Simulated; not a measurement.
# What other settings do to the phonons of (AlN)1(GaN)3 [0001] superlattice, started as wurtzite, part 2 of 2

Which inputs matter for the phonons of (AlN)1(GaN)3 [0001] superlattice, started as wurtzite, and which break the run?

DFT PBEsol, scalar-relativistic, plane waves, PAW.

So far. Step 2 (Linear response at the zone centre): Before it was imposed, the acoustic sum rule was missed by 8.5e-4 eV/Å² and the charge sum rule by 0.016 e. Small misses are needed for a sound result but don't prove that mesh and cutoff are converged. The lowest optical mode is real, 106 cm⁻¹.

The structure was built from a prototype and need not be the compound's stable phase.

## 3. Test: three SCF iterations

The change under test: three SCF iterations. The ground state may not be reached. Against the base run the input also has no field response and no Raman tensors.

input.yaml

```yaml
crystal:
  lattice:
    - [3.164673145, 0.0, 0.0]
    - [-1.5823365725, 2.7406873382, 0.0]
    - [0.0, 0.0, 10.2828110334]
  atoms:
    - { symbol: Al, position: [0.3333333333, 0.6666666667, -0.0012149202] }
    - { symbol: Ga, position: [0.6666666667, 0.3333333333, 0.2468011617] }
    - { symbol: Ga, position: [0.3333333333, 0.6666666667, 0.4994042332] }
    - { symbol: Ga, position: [0.6666666667, 0.3333333333, 0.7524484808] }
    - { symbol: "N", position: [0.3333333333, 0.6666666667, 0.1831949235] }
    - { symbol: "N", position: [0.6666666667, 0.3333333333, 0.4368433811] }
    - { symbol: "N", position: [0.3333333333, 0.6666666667, 0.689514468] }
    - { symbol: "N", position: [0.6666666667, 0.3333333333, 0.9430082716] }
kpoints:
  mp_grid: { grid: [9, 9, 4] }
hamiltonian:
  xc: pbesol
scf:
  occupations: { method: fixed }
  max_iter: 3
output:
  eigenvalues: true
phonons:
  method: dfpt
```

Started as:

```
$ dft run input.yaml --threads 8 --pin off --max-ram 14336MiB --backend cpu --events-out ev --progress --plain --runs-dir out
```

Numbers of over 12 decimals in the logs are rounded to 6 here.

Log:

```text
Engine: dft, x86_64-unknown-linux-gnu
Pseudopotentials: kind: paw
Pseudopotential: Al, paw, valence charge 3, recommended cutoff 420 eV (normal), Al.paw
Pseudopotential: Ga, paw, valence charge 13, recommended cutoff 420 eV (normal), Ga.paw
Pseudopotential: N, paw, valence charge 5, recommended cutoff 420 eV (normal), N.paw
Functional definition: PBEsol
  exchange = pbesol_x
  correlation = pbesol_c
Crystal: 8 atoms, lattice volume = 89.187 Å³
Basis set: ecut = 420 eV, 1727 PW (Γ), exchange–correlation on 48×48×144 points (8 copies of the dense FFT grid, shifted against one another)
Bands: 39, of which v1, the nominal top of the filled ones, is band 31 counted from 1 (30 counted from 0)
Symmetry: 6 space group operations
k-points: 95 of 324 (irreducible under 2 space group operations, time reversal used)
Non-local potential: Al, projectors of the file, l = 0: 2, l = 1: 2, l = 2: 1
Non-local potential: Ga, projectors of the file, l = 0: 2, l = 1: 2, l = 2: 3, l = 3: 1
Non-local potential: N, projectors of the file, l = 0: 2, l = 1: 2, l = 2: 1
PAW form: soft (Blöchl's): semilocal exchange-correlation on the pseudo side does not see the compensation charge
PAW frozen core: Al, regenerated for the run's functional, and the local potential with it (the file was generated under x = pbe(κ = 0.804, μ = 0.219515), c = pbe(β = 0.066725))
PAW frozen core: Ga, regenerated for the run's functional, and the local potential with it (the file was generated under x = pbe(κ = 0.804, μ = 0.219515), c = pbe(β = 0.066725))
PAW frozen core: N, regenerated for the run's functional, and the local potential with it (the file was generated under x = pbe(κ = 0.804, μ = 0.219515), c = pbe(β = 0.066725))
PAW one-centre angular grid: Al, 110 points (default); XC on 64 Gauss nodes
PAW one-centre angular grid: Ga, 590 points (default); XC on 64 Gauss nodes
PAW one-centre angular grid: N, 110 points (default); XC on 64 Gauss nodes
Initial density: superposition of atomic densities (neutral atoms: chi_scale 0, normalization atom), corrected by the library's trained network
Initial wavefunctions: pseudopotential atomic-orbital guess
Functional: x = pbesol(κ = 0.804, μ = 0.123457), c = pbesol(β = 0.046)
SCF iter   1: F=—  HF=-13274.498228 eV  |F-HF|=—  |Δ(HF+E_count)|=         —  Δρ=1.22e-2  dr2=1.35e-1  ethr=1.77e-3  ⟨swp⟩=8.4  Hψ=34741  notcnv=0
preconditioner: auto → Resta (q_TF=auto, 2.568 Å⁻¹)  ε∞=4.7  [insulator: Δε(μ)=2.211 eV  Ē_g=16.121 eV  n_scr=26 (ndim 8)  ℏωp=31.0 eV  f_vac=0.001  ε∞_Penn≈4.7]
SCF iter   2: F=—  HF=-13274.460043 eV  |F-HF|=—  |Δ(HF+E_count)|=   3.82e-2  Δρ=1.90e-3  dr2=4.04e-3  ethr=2.18e-4  ⟨swp⟩=6.0  Hψ=21994  notcnv=0
SCF iter   3: F=—  HF=-13274.459383 eV  |F-HF|=—  |Δ(HF+E_count)|=   6.60e-4  Δρ=9.73e-4  dr2=9.80e-4  ethr=6.51e-6  ⟨swp⟩=4.7  Hψ=18320  notcnv=0
Error: did not converge after 3 iterations: dr2 = 9.80e-4 (threshold 1.00e-10), under the density mixer `msr1`, which `scf.mixing.algorithm: auto` chose by the deck's other keys (type `scf.mixing.algorithm: msr1` to keep it); at k-index 0, counted from 0 in this SCF's own list of k-points, the highest band that the last eigensolve's fill by count filled, 9.081569 eV, and the lowest that it left empty, 11.366249 eV, l [...]
```

Wall time 3.6 s (8 threads of Intel Xeon Platinum 8259CL at 2.50GHz (Skylake/Cascade Lake), shared host); peak memory 0.64 GiB.

No converged result was reached; the numbers in the log don't describe the system.

The program's message: “did not converge after 3 iterations: dr2 = 9.80e-4 (threshold 1.00e-10), under the density mixer `msr1`, which `scf.mixing.algorithm: auto` chose by the deck's other keys (type `scf.mixing.algorithm: …”

The fault put into the input: too few SCF iterations.

## 4. Test: coarser exchange-correlation grid

The change under test: coarser exchange-correlation grid. A coarse grid for exchange and correlation breaks translation symmetry slightly, which shows in the acoustic modes. Against the base run the input also has a 2×2×1 q mesh, no Raman tensors and a 10×10×4 k mesh.

input.yaml, the sections that differ from step 3:

```yaml
kpoints:
  mp_grid: { grid: [10, 10, 4] }
scf:
  occupations: { method: fixed }
phonons:
  method: dfpt
  dielectric: true
  rigid_motions: translations
  qmesh: [2, 2, 1]
  temperatures: { t_max: 1000, t_step: 50 }
  qpath:
    path:
      - [[0.0, 0.0, 0.0], [0.5, 0.0, 0.0], [0.33333333, 0.33333333, 0.0], [0.0, 0.0, 0.0], [0.0, 0.0, 0.5], [0.5, 0.0, 0.5], [0.33333333, 0.33333333, 0.5], [0.0, 0.0, 0.5]]
      - [[0.5, 0.0, 0.5], [0.5, 0.0, 0.0]]
      - [[0.33333333, 0.33333333, 0.5], [0.33333333, 0.33333333, 0.0]]
    npoints: 10
basis:
  xc_grid: 1
# crystal, hamiltonian, output: as in step 3
```

Log:

```text
Warning: phonons: the dynamical matrix that this run interpolates holds no multipole term above the dipole-dipole one, and a site of this crystal is no centre of inversion, so its interpolated transverse optical and acoustic branches and sound speeds can stay off near Gamma, and the density of states and the thermodynamics with them. What a run solves at a wave vector of phonons.qpoints, Gamma apart, where the deck admits one, is free of this, and under fd what a larger phonons.supercell samples
[...]
Crystal: 8 atoms, lattice volume = 89.187 Å³
Basis set: ecut = 420 eV, 1727 PW (Γ)
Bands: 39, of which v1, the nominal top of the filled ones, is band 31 counted from 1 (30 counted from 0)
Symmetry: 6 space group operations
k-points: 204 of 400 (irreducible under 1 space group operation, time reversal used)
[...]
SCF iter   1: F=—  HF=-13274.498243 eV  |F-HF|=—  |Δ(HF+E_count)|=         —  Δρ=1.21e-2  dr2=1.35e-1  ethr=1.77e-3  ⟨swp⟩=4.6  Hψ=26666  notcnv=0  defer=1166
[...]
SCF iter  11: F=-13274.459347 eV  HF=-13274.459347 eV  |F-HF|=1.09e-11  |Δ(HF+E_count)|=  6.00e-11  Δρ=1.46e-7  dr2=2.07e-11  ethr=1.00e-12  ⟨swp⟩=12.6  Hψ=46933  notcnv=0
SCF 1 converged in 11 iterations: F = -13274.459347 eV  dr2 = 2.07e-11
[...]
NSCF: frozen V_eff on 2 k-points
[...]
Bands: 32, of which v1, the nominal top of the filled ones, is band 31 counted from 1 (30 counted from 0)
k-points: 110 of 400 (irreducible under 2 space group operations, time reversal used)
[...]
Eigensolver: Dense (110 Hₖ)
SCF iter   1: F=—  HF=-13274.334575 eV  |F-HF|=—  |Δ(HF+E_count)|=         —  Δρ=5.15e-4  dr2=8.47e-5  ethr=1.00e-1
[...]
SCF iter   4: F=-13274.334588 eV  HF=-13274.334588 eV  |F-HF|=1.01e-7  |Δ(HF+E_count)|=   7.85e-7  Δρ=1.44e-5  dr2=9.17e-8  ethr=1.80e-9
SCF 1 converged in 4 iterations: F = -13274.334588 eV  dr2 = 9.17e-8
[...]
DFPT response loops at q = (0, -0.5, 0) (fractional): preconditioner auto → Resta (q_TF=auto, 2.568 Å⁻¹)  ε∞=5.1 (no band partly filled); β = 1.00, the filter's whole step (`scf.mixing.beta` (0.50) is not read by the response loops at its default; to damp them type it under 1.00, their step now; it binds the ground state too); Broyden in place of MSR1
SCF converged after 11 iterations
Free energy (F): -13274.459347 eV
[...]
Internal energy: -13274.459347 eV  (E = F + TS)
E sigma→0 (E₀):  -13274.459347 eV
Fermi energy:    9.080706 eV
[...]
--- Band table (eV; the first three rows and the last of 204) ---
  k-point 0: bands = [... 27 lower, 8.6555, 8.9714, 9.0807, 9.0807, 11.3638, 13.4463, 13.5881, 14.3176, ... 4 higher]
  k-point 1: bands = [... 27 lower, 8.7214, 8.7214, 9.0591, 9.0591, 11.7403, 13.1487, 13.6217, 14.3261, ... 4 higher]
  k-point 2: bands = [... 27 lower, 8.7816, 8.7816, 9.0313, 9.0313, 12.3164, 12.6432, 13.6392, 14.3242, ... 4 higher]
  k-point 203: bands = [... 27 lower, 7.3216, 7.4910, 7.7532, 7.8496, 13.1453, 13.6237, 14.1938, 14.3126, ... 4 higher]
[...]
ASR residual: 3.601e-3 → 0.000e0 eV/Å²; symmetrization residual: 1.301e-4 eV/Å²
[...]
ε∞ (high-frequency dielectric tensor):
        5.458836     0.000000    -0.000000
        0.000000     5.458836    -0.000000
       -0.000000    -0.000000     5.624522
  ε⁰ (static dielectric tensor: ions relaxed, cell fixed):
        9.576703     0.000000    -0.000000
        0.000000     9.576703    -0.000000
       -0.000000    -0.000000    10.723396
  ε⁰ − ε∞ (ionic part):
        4.117866    -0.000000    -0.000000
       -0.000000     4.117866    -0.000000
       -0.000000    -0.000000     5.098874
[...]
Born effective charges Z* (e; rows j = field, columns β = displacement):
    site 0:
         2.50994    0.00000   -0.00000
         0.00000    2.50994   -0.00000
        -0.00000   -0.00000    2.98263
    site 1:
         2.60971    0.00000   -0.00000
         0.00000    2.60971   -0.00000
        -0.00000   -0.00000    2.82008
    site 2:
         2.60215    0.00000   -0.00000
         0.00000    2.60215   -0.00000
        -0.00000   -0.00000    2.59895
    site 3:
         2.61270    0.00000   -0.00000
         0.00000    2.61270   -0.00000
        -0.00000   -0.00000    2.51481
    site 4:
        -2.65738   -0.00000    0.00000
        -0.00000   -2.65738    0.00000
         0.00000    0.00000   -2.81221
    site 5:
        -2.59402   -0.00000    0.00000
        -0.00000   -2.59402    0.00000
         0.00000    0.00000   -2.61131
    site 6:
        -2.60076   -0.00000    0.00000
        -0.00000   -2.60076    0.00000
         0.00000    0.00000   -2.62928
    site 7:
        -2.48235   -0.00000    0.00000
        -0.00000   -2.48235   -0.00000
         0.00000   -0.00000   -2.86366
  Z* charge neutrality: 1.795e-2 e pre-enforcement
  solved inside a basis spanned on kpoints, on 10×10×4 k-points, its susceptibility summed on 20×20×6: ε∞ is read to err by 2.6e-2, Z* by 1.9e-2 e (field_mesh: kpoints solves on kpoints); Z* is corrected for what the basis lacks
  optical modes at Γ without the LO–TO term, one row a degenerate level:
      ω (cm⁻¹)  modes    IR ((D/Å)²/amu)
        106.45      2             0.0000
        117.50      2             0.0009
        173.15      2             0.0352
        231.44      1             0.0655
        264.70      1             0.0422
        393.60      1             1.9516
        547.69      1            57.3859
[...]
optical modes at Γ + LO–TO along q̂ = [1.0000, 0.0000, 0.0000]:
      ω (cm⁻¹)  modes    IR ((D/Å)²/amu)
[...]
optical modes at Γ + LO–TO along q̂ = [0.0000, 1.0000, 0.0000]:
      ω (cm⁻¹)  modes    IR ((D/Å)²/amu)
[...]
optical modes at Γ + LO–TO along q̂ = [0.0000, 0.0000, 1.0000]:
      ω (cm⁻¹)  modes    IR ((D/Å)²/amu)
[...]
173.15      2             0.0352
        231.73      1             0.0146
        264.85      1             0.0089
        397.41      1             0.2533
        551.67      2            42.2790
        556.69      2            35.8440
        562.53      2             0.3628
        621.53      2            33.7666
        683.06      1             0.1557
        705.64      1             9.1584
        707.31      1            14.9671
        800.00      1            39.1588
--- Phonons (arbitrary-q DFPT): 2 irreducible q on the 2×2×1 mesh ---
  q = [0.0000, 0.0000, 0.0000] (star 1, of the zone-centre solve; hermiticity 5.04e-6, symmetrization 2.91e-6): -0.00 -0.00 0.00 106.45 106.45 117.50 117.50 173.15 173.15 231.44 264.70 393.60 547.69 551.67 551.67 556.69 556.69 562.53 562.53 621.53 621.53 683.22 706.27 755.99
  q = [0.0000, -0.5000, 0.0000] (star 3, 24 solved perturbations on 117 of 400 k-point pairs; hermiticity 2.51e-7, symmetrization 2.98e-6): 139.79 168.40 170.44 172.36 181.62 202.10 273.65 282.85 309.59 323.91 388.04 499.40 576.75 577.18 589.08 594.03 601.33 622.07 623.35 650.49 672.88 680.15 685.02 695.00
  sum rule: each row above includes the acoustic sum rule's correction from the zone centre's row sums; it moved no ω² by more than (8.36 cm⁻¹)²
  mesh force constants: q→R imaginary residual 1.15e-17; ASR residual 3.601e-3 → 0.000e0 eV/Å²; symmetrization residual 1.776e-14 eV/Å²
  interpolated dispersion: 94 rows × 24 modes
  density of states and harmonic sums: on the 22×22×6 q-mesh, interpolated from the force constants of a 2×2×1 supercell (with the dipole–dipole term)
  largest difference from the sums on the solved wave vectors: F 8.77e-2 eV, S 1.53e-4 and C_V 6.37e-5 eV/K
  zero-point energy: 0.645492 eV/cell   skipped modes (ω ≤ 0): 3   left out of the sums: 4.30e-5 of the cell's modes: C_V's classical limit lies that fraction below 3 k_B per atom; for a crystal, a wire or a layer, F and S can be off by more, and a phonons.interpolated_qmesh denser along its periods is the remedy for the sampling
```

Run time: 6.3 min. Hardware: 8 threads; peak memory 3.5 GiB.

Numbers from this step:

| Quantity | Value |
| --- | --- |
| sum-rule residual before enforcement | 0.003601 eV/Å² |
| miss of the charge sum rule | 0.01795 e |
| estimated error of the dielectric tensor | 0.02642 |
| estimated error of the Born charges | 0.01903 e |
| lowest optical zone-centre mode | 106.5 cm⁻¹ |
| mean high-frequency dielectric constant | 5.514 |
| largest Born charge (third of the trace) | -2.709 e |
| top of the zone-centre spectrum with the field | 800 cm⁻¹ |
| lowest mode on the q mesh (acoustic modes at Γ apart) | 106.5 cm⁻¹ |
| highest frequency at a solved wavevector (no LO-TO term at Γ) | 756.0 cm⁻¹ |

Frequencies (cm⁻¹) solved at each irreducible wavevector; negative means imaginary. Frequencies by wavevector, by row:

```csv
q in reciprocal lattice units,star,mode 1,mode 2,mode 3,mode 4,mode 22,mode 23,mode 24
0 0 0,1,0,0,0,106.5,683.2,706.3,756
0 -0.5 0,3,139.8,168.4,170.4,172.4,680.1,685,695
```

Without the LO-TO term. Patterns of degenerate modes are one choice out of their space. The modes at Γ (shares of kinetic energy by element, %):

```csv
mode,frequency (cm⁻¹),symmetry,Al %,Ga %,N %
1,0.0,acoustic,9,72,19
2,0.0,acoustic,9,72,19
3,0.0,acoustic,9,72,19
4,106.5,E,0,86,14
5,106.5,E,0,86,14
6,117.5,E,9,75,16
7,117.5,E,9,75,16
8,173.2,E,49,25,25
9,173.2,E,49,25,25
10,231.4,A1,0,90,10
11,264.7,A1,14,74,13
12,393.6,A1,41,42,17
13,547.7,A1,13,10,77
14,551.7,E,0,14,86
15,551.7,E,0,14,86
16,556.7,E,0,15,85
17,556.7,E,0,15,85
18,562.5,E,0,13,87
19,562.5,E,0,13,87
20,621.5,E,32,0,68
21,621.5,E,32,0,68
22,683.2,A1,0,1,99
23,706.3,A1,1,9,90
24,756.0,A1,22,3,75
```

With coarser exchange-correlation grid the modes at Γ move by less than 0.1 cm⁻¹.

The log warns of the k mesh: “the force constants stand on the 10×10×4 k-mesh, whose period is 13.72 times the interband length at k = (0.0000, 0.0000, 0.0000), direct gap 2.283 eV, under 14: take them and everything formed from them as unconverged”.

## 5. Results

```
highest optical mode at the zone centre (no LO-TO term), base                              : 756 cm⁻¹
lowest optical zone-centre mode, base                                                      : 106 cm⁻¹
highest optical mode at the zone centre (no LO-TO term), coarser exchange-correlation grid : 756 cm⁻¹
lowest optical zone-centre mode, coarser exchange-correlation grid                         : 106 cm⁻¹
```

In words: With three SCF iterations the run did not converge: too few SCF iterations. With coarser exchange-correlation grid the modes at Γ move by less than 0.1 cm⁻¹. With the field response the log warns that the k mesh is coarse for the force constants too, so the frequencies may not be converged. The starting cell was built on a prototype and not taken from a measurement, so the phase need not exist. These are harmonic frequencies at zero temperature: anharmonic shifts, linewidths and thermal expansion are left out.

[Logs are printed without paths, hosts, clocks, repeated set-up lines and the standing remarks that a program may print on its own settings, such as how far it seeks lower states.]

[Hosts, paths, dates, database ids (printed as entryN), source tags and the programs' standing remarks are cut or masked in the printed files.]
